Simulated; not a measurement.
# Quasiparticle gap of MgI2/MgI2 (1T bilayer)

Aim: the quasiparticle gap of MgI2/MgI2 (1T bilayer), starting from PBE.

Program: an electronic-structure code. Level of theory: PBE, then G0W0 on it, plane waves, PAW. Results are calculated unless marked as measured.

**1. Starting point**

The cell holds 6 atoms: 2 Mg and 4 I. Its edges and angles: a = 4.210 Å, b = 4.210 Å, c = 47.000 Å, α = 90.0°, β = 90.0°, γ = 120.0°. It derives from I2Mg1. Regions: layer 1 (MgI2), 3 atoms (1 Mg and 2 I); layer 2 (MgI2), 3 atoms (1 Mg and 2 I). Vacuum lies along c.

The start is a generated structure, not a measured one. At the settings of the band run the largest force is still 0.09 eV/Å. Spin-orbit coupling is left out unless a step names it. The default PAW set here is soft_2. Its files were made with PBE. The Coulomb interaction is cut off across the vacuum.

**2. Relaxation**

Gaps follow bond lengths, so the structure is brought to rest first.

This step: DFT, PBE-D3(BJ), plane waves, PAW.

The input, input.yaml:

```yaml
crystal:
  lattice:
    - [4.21, 0.0, 0.0]
    - [-2.105, 3.6459669499, 0.0]
    - [0.0, 0.0, 47.0]
  atoms:
    - { symbol: Mg, position: [0.0, 0.0, 0.4304255319] }
    - { symbol: I, position: [0.3333333333, 0.6666666667, 0.4659574468] }
    - { symbol: I, position: [0.6666666667, 0.3333333333, 0.3948936171] }
    - { symbol: Mg, position: [0.0, 0.0, 0.5695744681] }
    - { symbol: I, position: [0.6666666667, 0.3333333333, 0.6051063829] }
    - { symbol: I, position: [0.3333333333, 0.6666666667, 0.5340425532] }
  periodic: [true, true, false]
kpoints:
  mp_grid: { grid: [6, 6, 1] }
hamiltonian:
  xc: pbe
  dispersion: d3bj
scf:
  occupations: { method: fermi_dirac, width: 0.02 }
relax:
  f_tol: 0.01
  max_steps: 100
  cell: {}
```

On the command line:

```console
dft run input.yaml --threads 4 --pin off --max-ram 17510MiB --backend cpu --events-out ev --progress --plain --runs-dir out
```

Numbers of over 12 decimals in the logs are rounded to 6 here.

Output:

```text
Engine: dft, aarch64-unknown-linux-gnu
Pseudopotentials: kind: paw
Pseudopotential: Mg, paw, valence charge 10, recommended cutoff 420 eV (normal), Mg.paw
Pseudopotential: I, paw, valence charge 17, recommended cutoff 420 eV (normal), I.paw
Functional definition: PBE
  parameter kappa = 0.804
  parameter beta = 0.066725
  exchange = pbe_x(kappa = kappa, mu = beta*pi^2/3)
  correlation = pbe_c(beta = beta)
Crystal: 6 atoms, lattice volume = 721.427 Å³
Basis set: ecut = 420 eV, 13939 PW (Γ), exchange–correlation on 60×60×640 points (8 copies of the dense FFT grid, shifted against one another)
Bands: 53, of which v1, the nominal top of the filled ones, is band 44 counted from 1 (43 counted from 0)
Symmetry: 12 space group operations
Space group: P-6m2 (ITA 187), of the structure as read, at distance tolerance 9.0e-5 Å
k-points: 7 of 36 (time reversal used)
Non-local potential: Mg, projectors of the file, l = 0: 3, l = 1: 2, l = 2: 1
Non-local potential: I, projectors of the file, l = 0: 2, l = 1: 2, l = 2: 2, l = 3: 2
PAW form: soft (Blöchl's): semilocal exchange-correlation on the pseudo side does not see the compensation charge
PAW one-centre angular grid: Mg, 110 points (default); XC on 64 Gauss nodes
PAW one-centre angular grid: I, 590 points (default); XC on 64 Gauss nodes
Initial density: superposition of atomic densities (neutral atoms: chi_scale 0, normalization atom), corrected by the library's trained network
Initial wavefunctions: pseudopotential atomic-orbital guess
Functional: x = pbe(κ = 0.804, μ = 0.219515), c = pbe(β = 0.066725)
SCF iter   1: F=—  HF=-33906.676252 eV  |F-HF|=—  |Δ(HF+E_count)|=         —  Δρ=6.22e-4  dr2=1.09e-2  ethr=1.77e-3  ⟨swp⟩=23.4  Hψ=2670  notcnv=0  defer=4
preconditioner: auto → Resta (q_TF=auto, 1.921 Å⁻¹)  ε∞=1.6  [insulator: Δε(μ)=2.900 eV  Ē_g=9.857 eV  σ=0.020 eV  W_gap=1.00  n_scr=106 (ndim 8)  ℏωp=7.8 eV  f_vac=0.710  D(μ)=0.00/eV (n_scr^D=0)  ε∞_Penn≈1.6  vacuum switching on, ρ_ref=7.0e-3 e/Å³]
SCF iter   2: F=—  HF=-33906.672351 eV  |F-HF|=—  |Δ(HF+E_count)|=   3.90e-3  Δρ=3.37e-4  dr2=2.73e-3  ethr=1.24e-5  ⟨swp⟩=6.0  Hψ=1120  notcnv=0  defer=25
SCF iter   3: F=—  HF=-33906.672142 eV  |F-HF|=—  |Δ(HF+E_count)|=   2.09e-4  Δρ=1.81e-4  dr2=2.88e-4  ethr=3.11e-6  ⟨swp⟩=3.0  Hψ=491  notcnv=0  defer=25
SCF iter   4: F=—  HF=-33906.672430 eV  |F-HF|=—  |Δ(HF+E_count)|=   2.88e-4  Δρ=6.77e-5  dr2=6.12e-5  ethr=3.28e-7  ⟨swp⟩=3.4  Hψ=672  notcnv=0  defer=25
SCF iter   5: F=—  HF=-33906.672297 eV  |F-HF|=—  |Δ(HF+E_count)|=   1.32e-4  Δρ=2.31e-5  dr2=2.90e-6  ethr=6.95e-8  ⟨swp⟩=2.9  Hψ=485  notcnv=0  defer=25
SCF iter   6: F=—  HF=-33906.672303 eV  |F-HF|=—  |Δ(HF+E_count)|=   5.71e-6  Δρ=6.10e-6  dr2=1.94e-7  ethr=3.29e-9  ⟨swp⟩=3.0  Hψ=674  notcnv=0  defer=25
SCF iter   7: F=-33906.672304 eV  HF=-33906.672303 eV  |F-HF|=2.04e-7  |Δ(HF+E_count)|=   1.50e-7  Δρ=1.53e-6  dr2=1.31e-8  ethr=1.14e-10  ⟨swp⟩=7.0  Hψ=1356  notcnv=0
SCF 1 converged in 7 iterations: F = -33906.672304 eV  dr2 = 1.31e-8
  greatest PAW one-centre occupation: 1.000 electrons in one spin orbital (limit 2), on the Mg atom at site 3 (counted from 0), in its partial waves of l = 0
relax step   1: F+E_penalty+E_count = -33906.67230356 eV  Δ(F+E_penalty+E_count) = +0.000e0 eV  max|allowed force component| = 1.489e0 eV/Å  Δτ_max = 0.0000 Å  P = -1.928 N/m  Ω = 721.427 Å³  fix = [c, alpha, beta]  reactions: c -0.000 N/m  (7 SCF iters, dr2 threshold 1.00e-7 eV, accepted)
[...]
relax step   2: F+E_penalty+E_count = -33906.95745030 eV  Δ(F+E_penalty+E_count) = -2.851e-1 eV  max|allowed force component| = 2.676e-1 eV/Å  Δτ_max = 0.1976 Å  P = -0.232 N/m  Ω = 719.055 Å³  energy of the carried Pulay correction = +5.706e-5 eV  fix = [c, alpha, beta]  reactions: c -0.000 N/m  (6 SCF iters, dr2 threshold 6.00e-7 eV, accepted)
[...]
relax step   3: F+E_penalty+E_count = -33907.07841898 eV  Δ(F+E_penalty+E_count) = -1.210e-1 eV  max|allowed force component| = 1.654e-1 eV/Å  Δτ_max = 0.1949 Å  P = -0.648 N/m  Ω = 706.702 Å³  energy of the carried Pulay correction = +3.572e-4 eV  fix = [c, alpha, beta]  reactions: c -0.000 N/m  (7 SCF iters, dr2 threshold 6.00e-7 eV, accepted)
[...]
relax step   4: F+E_penalty+E_count = -33907.12326492 eV  Δ(F+E_penalty+E_count) = -4.485e-2 eV  max|allowed force component| = 1.836e-1 eV/Å  Δτ_max = 0.1459 Å  P = -0.235 N/m  Ω = 693.537 Å³  energy of the carried Pulay correction = +6.828e-4 eV  fix = [c, alpha, beta]  reactions: c -0.000 N/m  (7 SCF iters, dr2 threshold 6.00e-7 eV, accepted)
[...]
relax step   5: F+E_penalty+E_count = -33907.14332875 eV  Δ(F+E_penalty+E_count) = -2.006e-2 eV  max|allowed force component| = 2.414e-2 eV/Å  Δτ_max = 0.1344 Å  P = +0.049 N/m  Ω = 693.511 Å³  energy of the carried Pulay correction = +6.835e-4 eV  fix = [c, alpha, beta]  reactions: c +0.000 N/m  (7 SCF iters, dr2 threshold 6.00e-7 eV, accepted)
[...]
relax step   6: F+E_penalty+E_count = -33907.14401473 eV  Δ(F+E_penalty+E_count) = -6.860e-4 eV  max|allowed force component| = 1.971e-3 eV/Å  Δτ_max = 0.0285 Å  P = -0.024 N/m  Ω = 693.377 Å³  energy of the carried Pulay correction = +6.868e-4 eV  fix = [c, alpha, beta]  reactions: c -0.000 N/m  (7 SCF iters, dr2 threshold 3.64e-8 eV, accepted)
[...]
relax step   7: F+E_penalty+E_count = -33907.14331094 eV  Δ(F+E_penalty+E_count) = +7.038e-4 eV  max|allowed force component| = 2.001e-3 eV/Å  Δτ_max = 0.0000 Å  P = -0.023 N/m  Ω = 693.377 Å³  fix = [c, alpha, beta]  reactions: c -0.000 N/m  stress off target by 2.31e-2 N/m on what of the cell is left free  SCF on the basis re-selected at this cell (its energy is not comparable with the rows above)  (6 SCF iters)
basis re-selected at this cell: Δ(F+E_penalty+E_count) = +7.038e-4 eV, ΔP = +0.001 N/m vs the last step (what re-selecting the basis moved, of the pressure what is left beyond the Pulay correction that the steps carried, after the strain that the cell walked since its last selection, with what the two solves' SCF thresholds leave and, on support functions, any second-order correction that the steps lacked; it is no m [...]
SCF converged after 6 iterations
Free energy (F): -33907.143311 eV
Harris-Foulkes:  -33907.143311 eV  (|F-HF|=5.09e-11)
Internal energy: -33907.143311 eV  (E = F + TS)
E sigma→0 (E₀):  -33907.143311 eV
Fermi energy:    -4.566673 eV
--- Per-component energies (eV) ---
  E_band       = -3232.254337
  E_kinetic    = 907.985531
  E_local      = -348100.646777  (includes V_loc(G=0)·N_el)
  E_nonlocal   = -171.195809
  E_hartree    = 173224.352667
  E_xc         = -570.461976
  E_vxc        = -589.521972  (∫ρ·V_xc dr)
  E_paw        = -19852.630879  (= ΣΔE_a)
  E_vpaw       = -1727.579972  (= ΣTr[D̂ρ^β])
  E_aug_tail   = -0.000071  (compensation charges beyond the density's cutoff)
  E_ewald      = 160657.016040
  E_disp       = -1.562037  (pairwise vdW)
  E_smearing   = -0.000000  (= −TS)
  E_closure    = -0.000000  (closes the sum)
  Σ components = -33907.143311   (vs F -33907.143311, Δ=0.00e0)
--- Forces (eV/Å), atoms counted from 1 ---
  atom   1  Mg     0.00000000    -0.00000000    -0.00200094
  atom   2  I      0.00000000    -0.00000000    -0.00171299
  atom   3  I     -0.00000000     0.00000000    -0.00044880
  atom   4  Mg     0.00000000    -0.00000000     0.00200094
  atom   5  I     -0.00000000     0.00000000     0.00044880
  atom   6  I      0.00000000    -0.00000000     0.00171299
  max |Σ_I F_I| component: 6.51e-19 eV/Å
--- 2D stress c σ (N/m, compression-positive) ---
       -0.023127       0.000000       0.000000
        0.000000      -0.023127       0.000000
        0.000000       0.000000       0.000000
  P = ½ c Tr σ = -0.0231 N/m
--- Relaxed structure (6 steps of the walk, 6 accepted, 1 SCFs on fresh bases) ---
  F+E_penalty+E_count = -33907.14331094 eV   max|allowed force component| = 2.001e-3 eV/Å   (the final SCF, on the basis selected at the relaxed cell)
  cell:  # Å, volume = 693.3771 Å³
    - [4.127343, 0.0, 0.0]
    - [-2.063671, 3.574384, 0.0]
    - [0.0, 0.0, 47.0]
  atoms:
    - { symbol: Mg, position: [0, 0, 0.420163] }
    - { symbol: I, position: [0.333333, 0.666667, 0.455924] }
    - { symbol: I, position: [0.666667, 0.333333, 0.384371] }
    - { symbol: Mg, position: [0, 0, 0.579837] }
    - { symbol: I, position: [0.666667, 0.333333, 0.615629] }
    - { symbol: I, position: [0.333333, 0.666667, 0.544076] }
```

Run time: 40 s. Hardware: 4 threads of Arm Neoverse V1, shared host; peak memory 1.1 GiB.

Relaxation path:

```csv
step,energy less that of the first step (eV),largest force component (eV/Å),volume (Å³)
1,0.0000,1.4894,721.43
2,-0.2851,0.2676,719.05
3,-0.4061,0.1654,706.70
4,-0.4510,0.1836,693.54
5,-0.4710,0.0241,693.51
6,-0.4717,0.0020,693.38
7*,-0.4710,0.0020,693.38
```

Relaxation steps marked * repeat the geometry before them on a plane-wave basis chosen anew for their cell, so energy and pressure can jump there.

The run keeps the 12 symmetry operations that it works with, so distortions that break them were not tested.

| cell as run | before | after | change |
| --- | --- | --- | --- |
| a (Å) | 4.210 | 4.127 | -2.0 % |
| b (Å) | 4.210 | 4.127 | -2.0 % |

The atoms that moved most (Å, along periodic axes as changes of fractional coordinates times the final cell, across vacuum about the mean position):

| atom | dx | dy | dz | length |
| --- | --- | --- | --- | --- |
| I3 | 0.000 | 0.000 | -0.495 | 0.495 |
| I5 | 0.000 | 0.000 | 0.495 | 0.495 |
| Mg1 | 0.000 | 0.000 | -0.482 | 0.482 |
| Mg4 | 0.000 | 0.000 | 0.482 | 0.482 |
| I6 | 0.000 | 0.000 | 0.472 | 0.472 |
| I2 | 0.000 | 0.000 | -0.472 | 0.472 |

Final coordinates:

```xyz
6
Lattice="4.1273 0.0000 0.0000 -2.0637 3.5744 0.0000 0.0000 0.0000 47.0000" Properties=species:S:1:pos:R:3
Mg    0.0000    0.0000   19.7476
I     0.0000    2.3829   21.4284
I     2.0637    1.1915   18.0655
Mg    0.0000    0.0000   27.2524
I     2.0637    1.1915   28.9345
I     0.0000    2.3829   25.5716
```

**3. The PBE band structure**

Levels along a band path, at the cheap level, show where the edges lie and whether the meshes to come will hold them.

This step: DFT, PBE, plane waves, PAW.

The cell differs from the one that the last finished run ended in (c 47.000 → 44.900 Å).

The input, input.yaml:

```yaml
crystal:
  lattice:
    - [4.1273425794, 0.0, 0.0]
    - [-2.0636712897, 3.5743835239, 0.0]
    - [0.0, 0.0, 44.9]
  atoms:
    - { symbol: Mg, position: [0.0, 0.0, 0.4164287295] }
    - { symbol: I, position: [0.3333333333, 0.6666666667, 0.4538628034] }
    - { symbol: I, position: [0.6666666667, 0.3333333333, 0.3789632776] }
    - { symbol: Mg, position: [0.0, 0.0, 0.5835712705] }
    - { symbol: I, position: [0.6666666667, 0.3333333333, 0.6210367224] }
    - { symbol: I, position: [0.3333333333, 0.6666666667, 0.5461371966] }
  periodic: [true, true, false]
kpoints:
  mp_grid: { grid: [6, 6, 1] }
  band_path:
    path:
      - [0, 0, 0]
      - [0.5, 0, 0]
      - [0.3333333333333, 0.3333333333333, 0]
      - [0, 0, 0]
    npoints: 10
hamiltonian:
  xc: pbe
scf:
  occupations: { method: fermi_dirac, width: 0.02 }
  n_extra_bands: 6
output:
  eigenvalues: true
  forces: true
  stress: true
  write_density: true
  write_potential: true
  elf: true
  volumetric_format: npy
```

Output:

```text
[...]
Crystal: 6 atoms, lattice volume = 662.396 Å³
Basis set: ecut = 420 eV, 12787 PW (Γ), exchange–correlation on 60×60×640 points (8 copies of the dense FFT grid, shifted against one another)
Bands: 50, of which v1, the nominal top of the filled ones, is band 44 counted from 1 (43 counted from 0)
Symmetry: 12 space group operations
[...]
k-points: 7 of 36 (time reversal used)
[...]
SCF iter   1: F=—  HF=-33905.584336 eV  |F-HF|=—  |Δ(HF+E_count)|=         —  Δρ=5.52e-4  dr2=5.57e-3  ethr=1.77e-3  ⟨swp⟩=22.7  Hψ=2417  notcnv=0
[...]
SCF iter   6: F=-33905.581259 eV  HF=-33905.581259 eV  |F-HF|=5.21e-7  |Δ(HF+E_count)|=   3.53e-6  Δρ=2.90e-6  dr2=5.47e-8  ethr=1.14e-10  ⟨swp⟩=25.7  Hψ=3557  notcnv=0
SCF 1 converged in 6 iterations: F = -33905.581259 eV  dr2 = 5.47e-8
[...]
NSCF: frozen V_eff on 31 k-points
WARN: The input density's exchange-correlation potential varies sharply where the density is thin. Do not read a vacuum level from v_tot or v_xc, or from such a field of the output density. On a cell that repeats whose density bears no net charge and no dipole along the vacuum's axis use v_es (v_loc + v_h of the components); under efield.dipole_correction with no amplitude use v_es + v_field, which holds any external [...]
SCF converged after 6 iterations
Free energy (F): -33905.581259 eV
[...]
Internal energy: -33905.581259 eV  (E = F + TS)
E sigma→0 (E₀):  -33905.581259 eV
Fermi energy:    -4.566605 eV
[...]
--- Forces (eV/Å), atoms counted from 1 ---
  atom   1  Mg     0.00000000     0.00000000    -0.01789231
  atom   2  I      0.00000000     0.00000000     0.01398031
  atom   3  I     -0.00000000    -0.00000000    -0.09281540
  atom   4  Mg    -0.00000000     0.00000000     0.01789231
  atom   5  I     -0.00000000    -0.00000000     0.09281540
  atom   6  I     -0.00000000     0.00000000    -0.01398031
  max |Σ_I F_I| component: 2.43e-17 eV/Å
--- 2D stress c σ (N/m, compression-positive) ---
        1.824803       0.000000       0.000000
        0.000000       1.824803       0.000000
        0.000000       0.000000       0.000000
  P = ½ c Tr σ = 1.8248 N/m
--- Band table (eV; the first three rows and the last of 7) ---
  k-point 0: bands = [... 40 lower, -6.3600, -6.3600, -6.3265, -6.3265, -2.3752, -1.9879 (-1.9879°), -1.4325 (-1.4325°), -1.3437 (-1.3437°), ... 2 higher]
  k-point 1: bands = [... 40 lower, -6.8980, -6.7168, -6.4573, -6.4191, -1.6746, -1.4574 (-1.4574°), -0.8951 (-0.8951°), -0.7010 (-0.7011°), ... 2 higher]
  k-point 2: bands = [... 40 lower, -7.1577, -6.7701, -6.7163, -6.6735, -2.3228, -2.1833, -1.0221, -0.6789 (-0.6789°), ... 2 higher]
  k-point 6: bands = [... 40 lower, -7.4390, -7.1954, -7.1440, -6.9081, -2.0621, -1.7986, -0.3062, -0.1533, ... 2 higher]
  ° read free of the cell's end (the report's vacuum.weakly_bound_levels)
```

Elapsed: 22 s, on 4 threads; peak memory 1.5 GiB; 84 s of CPU time.

This step gave:

```yaml
filled_bands: 44
gap: 3.524 eV
valence_top_at: Γ
conduction_bottom_at: M
least_direct_gap: 3.951 eV
cell_height: 44.90 Å
thickness_between_outer_atoms: 10.87 Å
ionisation_potential_top_face: 6.327 eV
electron_affinity_top_face: 2.803 eV
```

The gap is indirect, with the least direct gap 0.43 eV higher.

Electronic bands along the path, in eV, zero at the top of the highest nominally filled band:

| point | band 41 | band 42 | band 43 | band 44 | band 45 | band 46 | band 47 | band 48 |
| --- | --- | --- | --- | --- | --- | --- | --- | --- |
| Γ | -0.03 | -0.03 | 0.00 | 0.00 | 3.95 | 4.34 | 4.89 | 4.98 |
| halfway | -0.80 | -0.40 | -0.26 | -0.22 | 4.48 | 4.58 | 5.39 | 5.70 |
| M | -0.94 | -0.59 | -0.52 | -0.48 | 3.52 | 3.71 | 5.30 | 5.40 |
| halfway | -0.99 | -0.83 | -0.82 | -0.53 | 4.04 | 4.29 | 5.95 | 6.06 |
| K | -1.11 | -0.87 | -0.82 | -0.58 | 4.26 | 4.53 | 6.02 | 6.17 |
| halfway | -0.82 | -0.70 | -0.58 | -0.32 | 4.75 | 4.88 | 5.82 | 6.04 |
| Γ | -0.03 | -0.03 | 0.00 | 0.00 | 3.95 | 4.34 | 4.89 | 4.98 |

Valence density in the ca plane at fractional y = 0.000, with atoms of Mg within 0.2 Å of it. It is the smooth field of the valence electrons, not physical close to the nuclei.

Ten steps, logarithmic in the rise over the least value, from '0' (0 e/Å³) to '9' (22 e/Å³), each cell a mean:
```
00000000000000000000001588400000000000000001
00000000000000000000000243100000000000000000
00000000000000000000110000011100000000000110
00000000000000000011111000011110000000011111
00000000000000000011111000011111000000111111
00000000000000000011211000111211000000112211
00000000000000000011111000011111000000011111
00000000000000000001111000011110000000001110
00000000000000000000000111000000000000000000
00000000000000000000000476200000000000000001
00000000000000000000001799500000000000000002
```
Columns run along c (16.0 Å, from fractional 0.22 to 0.58 of the cell), rows up along a (4.1 Å). Atoms in or near the plane, at fractional coordinates: Mg at (0.42, 0.00).

Electrostatic potential energy in the ca plane at fractional y = 0.000, with atoms of Mg within 0.2 Å of it. With pseudopotentials it is smooth inside the atoms' cores, unlike the true potential.

Values in eV, 6 rows by 16 columns, each cell a mean:
```
  0   0   0   0   0   0  -1  -4 -17 -18  -4  -1   0   0  -1  -9
  0   0   0   0   0   0  -2  -4  -7  -8  -4  -2   0  -1  -3  -5
  0   0   0   0   0   0  -3  -7  -3  -3  -7  -4   0  -1  -6  -5
  0   0   0   0   0   0  -3  -6  -4  -3  -6  -3   0  -1  -5  -5
  0   0   0   0   0   0  -1  -3 -10 -11  -4  -1   0  -1  -2  -6
  0   0   0   0   0   0  -1  -4 -18 -19  -5  -1   0   0  -1 -10
```
Columns run along c (16.0 Å, from fractional 0.22 to 0.58 of the cell; values clipped at the 3rd and 97th percentile), rows up along a (4.1 Å). Atoms in or near the plane, at fractional coordinates: Mg at (0.42, 0.00).

(Continued in part 2 of 2.)

[Paths, hosts, dates, memory and timing lines, banners, echoed tables and standing remarks are left out of the program output.]

[Logs are printed without paths, hosts, clocks, repeated set-up lines and the standing remarks that a program may print on its own settings, such as how far it seeks lower states.]

[Runs of the session that timed out or met a known fault of the program may be left out.]

[Cells called generated may have been cut or substituted from an entry of the Crystallography Open Database or the Materials Project.]

[Hosts, paths, dates, database ids (printed as entryN), source tags and the programs' standing remarks are cut or masked in the printed files.]
